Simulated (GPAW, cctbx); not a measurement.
# How far are the atoms of Ta2N from free atoms?

Aim: compute the bonding part of the density of Ta2N, find which reflections carry it, and see how it biases an ordinary refinement.

The structure was built from the CdI2 structure type, with a starting volume within about 10 % of a database entry's, and then relaxed; it need not be the stable form. All numbers below are calculated.

## 1. Relax the structure

The density hangs on the geometry, so cell and atoms are relaxed first, with the symmetry held. The cutoff is set higher than for the density because stress converges slowly with plane waves.

Settings: GPAW 26.7.0, PBE, 900 eV, 5×5×3 k-points (along the axes of the calculation cell), Fermi–Dirac width 0.05 eV, BFGS to 0.03 eV/Å.

```text
cell
1.0
     3.020822327    0.000000000    0.000000000
    -1.510411164    2.616108876    0.000000000
     0.000000000    0.000000000    4.912554951
N Ta
1 2
Direct
0.000000000 0.000000000 0.000000000
0.333333333 0.666666667 0.250000000
0.666666667 0.333333333 0.750000000
```

```console
$ OMP_NUM_THREADS=1 mpirun -n 4 gpaw python run.py > gpaw.log
```

```text
BFGS:    0      -30.427774        1.581031
BFGS:    1      -30.513450        0.904173
BFGS:    2      -30.549203        0.217185
BFGS:    3      -30.551817        0.166241
...
BFGS:    8      -30.562217        0.053375
BFGS:    9      -30.561647        0.108797
BFGS:   10      -30.562448        0.011734
cell  3.1220 3.1220 4.8561  90.00 90.00 120.00
volume 40.991 A^3, largest force 0.003 eV/A, largest stress 0.14 GPa
```

After 10 steps the volume has changed by +5.6 % and the energy by -0.135 eV; the largest stress left is 0.14 GPa. It took 46 s on 4 cores of Arm Neoverse V1 (shared host), peak memory 0.88 GiB.

Relaxed structure: P-3m1 (no. 164), a = 3.1220 Å, b = 3.1220 Å, c = 4.8561 Å, α = 90.00°, β = 90.00°, γ = 120.00°.

```
atom  mult.    x    y       z
 Ta1      2  1/3  2/3  0.2492
  N1      1    0    0       0
```

## 2. The all-electron density

X-rays see the whole electron density, so the PAW density is rebuilt with its core regions. Subtracting spherical free atoms from the same code cancels the cores and leaves the deformation density Δρ, the part due to bonding.

Settings: PBE, 550 eV, 7×7×4 k-points (along the axes of the calculation cell), Fermi–Dirac width 0.05 eV; primitive cell of 3 atoms.

```console
$ OMP_NUM_THREADS=1 mpirun -n 4 gpaw python run.py > gpaw.log
```

```text
|iter:   1|       0s |  -31.750756 | +0.19 |       |
|iter:   2|       0s |  -31.294796 | -1.81 | -1.06 |
|iter:   3|       1s |  -30.251026 | -0.94 | -1.12 |
...
|iter:   7|       3s |  -30.255704c| -4.81 | -3.07 |
|iter:   8|       3s |  -30.255706c| -6.71 | -3.87 |
|iter:   9|       4s |  -30.255706c| -7.45c| -4.32c|
```

```text
grid (36, 36, 54)  electrons 153.000  moved by bonding 0.765 e
deformation density beyond 0.5 A of the nuclei: max 0.130, min -0.073 e/A^3
atom        x       y       z   Voronoi charge  moment
Ta1    0.3333  0.6667  0.2492      0.182       0.00
Ta2    0.6667  0.3333  0.7508      0.182       0.00
N 3    0.0000  0.0000  0.0000     -0.364       0.00
mean inner potential of superposed free atoms 32.137 V
total magnetic moment 0.000 muB
```

Deformation density in a plane through the shortest contact of the Ta atom at the origin, in 0.01 e/Å³ (clipped at ±99); x from -1.6 to 3.8 Å, y from 2.4 down to -2.4 Å:

```text
 -3  -3   9  12   .   .  10   3  -6  -1   .   .  -5  -5   2   5
 -3  -4   8  12   .   .  10   4  -5  -2   .   .  -5  -5   3   7
 -6  -4   5   8  12  10   8   1  -5  -3  -2  -2  -6  -3   4   6
 -2  -1   0   2   5   4   1  -1  -3  -4  -4  -4  -4  -1   1   2
  4   2  -3  -6  -5  -4  -5  -3   1   6   9   9   5   1  -3  -6
  7   2  -5  -3   .   .  -2  -5   5   9   .   .   9   5  -6  -3
  6   1  -6  -6   .   .  -1  -5   7  12   .   .  12   8  -5  -2
  4   1  -5  -4   .   .  -3  -6   4   8   .   .   9   6  -4  -2
  2   2  -1  -5  -6  -6  -5  -3   0   5   8   9   6   1  -3  -5
  2   3   3   1   0   1   2   1  -1  -4  -5  -4  -4  -3  -1   1
  1   2   2   3   5   6   7   4  -3  -6  -2  -2  -3  -5   1   8
 -1  -2  -3  -1   3   6   7   4  -4  -5   .   .  -2  -4   3  10
 -3  -6  -6  -5  -2   2   5   3  -5  -6   .   .  -1  -6   2   9
```

Atoms in or within 0.15 Å of the plane: Ta (2.2, -2.2), Ta (0.0, 0.0), Ta (2.1, 2.2), N (2.2, 0.0), N (-0.1, 2.2) Å. Dots mark points within about 0.45 Å of a nucleus; large values next to them are atomic features.

N gains most (-0.36 e) and Ta loses most (+0.18 e), as electronegativity suggests. Such charges fall far short of formal ones, since overlapping free atoms already put density on their neighbours. Along the shortest contact from the Ta atom at the map's origin, Ta–N at 2.17 Å, Δρ is 0.00 e/Å³ at the midpoint; the highest value on the line, +0.12, lies at the edge of the range, 0.5 Å from N, and is an atomic rather than a bond feature: little sits at the middle, as in a polar contact, whose build-up shifts to the more electronegative atom. At the midpoints of other shortest contacts it is -0.01 (Ta–Ta, 3.02 Å) and -0.01 (N–N, 3.12 Å) e/Å³. Point values carry grid noise of about 0.01 e/Å³. The run needed 9 iterations, 9.4 s.

## 3. Structure factors

The Fourier components of Δρ, added to those of the free atoms, give the static X-ray structure factors; the Mott–Bethe relation turns them into the Fourier components V of the potential that fast electrons feel.

```text
static structure factors of the conventional cell: F in electrons, V (Mott-Bethe) in volts
   h  k  l      d  |F| table  |F| free   |F| DFT   change   |V| free  |V| DFT  change %
   0  0  1  4.8561     6.812     6.782     6.803    0.021     2.462    2.406     -2.3
   1  0  0  2.7037    57.905    57.880    57.617   -0.263     6.638    6.853      3.2
   0  0  2  2.4280   118.007   117.878   117.357   -0.520    13.920   14.263      2.5
   1  0  1  2.3623   101.302   101.177   100.736   -0.441    11.618   11.893      2.4
   1  0 -1  2.3623   109.458   109.305   109.318    0.013    14.836   14.827     -0.1
   1  0  2  1.8065    58.918    58.793    58.773   -0.020     7.285    7.293      0.1
   1  0 -2  1.8065    60.832    60.704    60.906    0.202     7.493    7.419     -1.0
   0  0  3  1.6187     1.532     1.537     1.517   -0.020     0.972    0.978      0.6
   1  1  0  1.5610   109.996   109.779   109.901    0.122    11.776   11.743     -0.3
   1  1  1  1.4861     3.380     3.382     3.357   -0.025     1.070    1.076      0.6
   1  0  3  1.3888    91.617    91.483    91.533    0.050     9.278    9.267     -0.1
   1  0 -3  1.3888    84.776    84.635    84.734    0.098     7.272    7.251     -0.3
   2  0  0  1.3519    47.710    47.632    47.723    0.090     3.754    3.735     -0.5
   1  1  2  1.3131    96.734    96.598    96.706    0.108     8.173    8.152     -0.3
```

The largest X-ray change is -0.52 e on 002, 0.4 % of |F|. For electrons V goes as (Z − F)/g², so a change of F counts against Z − F, which is small at low angle and wherever the atoms' terms cancel: |V| of 100 moves by +3.2 % (6.64 to 6.85 V) against -0.5 % in |F|. The tabulated Hartree–Fock atoms differ from the free DFT atoms by up to 0.22 e, so the choice of reference atom matters too.

## 4. Which functional?

The same geometry is run with other functionals, to see whether the bonding signal is larger than the spread between approximations. Free atoms are LDA for LDA and PBE otherwise; meta-GGAs and hybrids keep PBE cores. Any other changed setting is in the row's label.

| run | ΔF 002 (e) | ΔF 101 (e) | ΔF 100 (e) | q(N) (e) | moved (e) | time |
| --- | --- | --- | --- | --- | --- | --- |
| PBE | -0.520 | -0.441 | -0.263 | -0.364 | 0.765 | 9.4 s |
| LDA | -0.507 | -0.428 | -0.257 | -0.355 | 0.733 | 8.8 s |
| RPBE | -0.521 | -0.441 | -0.264 | -0.368 | 0.777 | 9.4 s |
| r2SCAN | -0.526 | -0.448 | -0.270 | -0.381 | 0.828 | 18 s |
| PBE 4×4×3 | -0.541 | -0.428 | -0.259 | -0.365 | 0.756 | 7.1 s |
| PBE 300 eV | -0.434 | -0.345 | -0.181 | -0.314 | 0.784 | 6 s |
| PBE 750 eV | -0.525 | -0.446 | -0.264 | -0.364 | 0.781 | 10 s |
| PBE 3×3×2 | -0.509 | -0.459 | -0.267 | -0.366 | 0.785 | 6.5 s |
| PBE 2×2×1 (unsound) | -0.590 | -0.405 | -0.259 | -0.376 | 0.776 | 5.6 s |

At the base's settings ΔF(002) spans -0.526 to -0.507 e, a spread of 4 % of the PBE value; over the three listed reflections the spread is at most 5 %, so sign and size hold across the functionals. HSE06 4×4×3 gave no result (timeout). The run marked unsound (k-mesh far too coarse) misses ΔF(002) by 0.070 e. Times are from shared hosts.

## 5. Refining ordinary atoms against data with bonding

Routine crystallography fits spherical atoms. To see the bias, intensities are simulated from tabulated atoms plus the DFT change ΔF, so that bonding alone can misfit (1862 reflections of the full sphere, merged to the counts below, to 0.45 Å, 0.5 % proportional noise plus counting noise, assumed isotropic U as listed, Δρ smeared by the mean U) and refined with cctbx over different ranges.

| range | data | R1 | GooF | U Ta1 (true 0.0063) | U N1 (true 0.0134) | largest shift (Å) | Δρ max, min (e/Å³) |
| --- | --- | --- | --- | --- | --- | --- | --- |
| all data | 210 | 0.0024 | 0.92 | 0.0063 | 0.0137 | 0.0001 | 0.40, -0.36 |
| low resolution, d > 0.84 | 42 | 0.0020 | 1.09 | 0.0063 | 0.0143 | 0.0001 | 0.16, -0.15 |
| high order, d < 0.75 | 156 | 0.0026 | 0.86 | 0.0063 | 0.0137 | 0.0001 | 0.33, -0.28 |
| occupancies free, d > 0.7 | 66 | 0.0020 | 1.04 | 0.0063 | 0.0149 | 0.0001 | 0.23, -0.24 |

With all data GooF is 0.92, so at this noise the bonding hardly shows; the top residual peak, near noise level, lies 2.18 Å from Ta and 2.18 Å from Ta. No U is off by more than 3 s.u. at low resolution. With Ta1 held at 1 and the scale free, the other occupancies refine to N1 1.016(0.013), within three s.u. of full.

## 6. Answer

Bonding moves 0.77 e in the primitive cell of Ta2N and changes the structure factors of the conventional cell in the table above by at most 0.52 e (002, 0.4 %), and among reflections above 2 % of the strongest by up to 0.7 % (111). The shortest bond, Ta–N, has Δρ = 0.00 e/Å³ at its midpoint, low for a shared bond; with the charge transfer this is a polar contact. At the base's settings ΔF(002) spans -0.526 to -0.507 e, a spread of 4 % of the PBE value; over the three listed reflections the spread is at most 5 %, so sign and size hold across the functionals. With all data GooF is 0.92, so at this noise the bonding hardly shows. Limits: static density, frozen cores, no spin–orbit coupling.

[Outputs are excerpts: Python notices, other lines and further rows are left out; steps that failed or that the build refused (PBEsol, TPSS) are not shown.]

[Logs are printed without paths, hosts, clocks, repeated set-up lines and the standing remarks that a program may print on its own settings, such as how far it seeks lower states.]
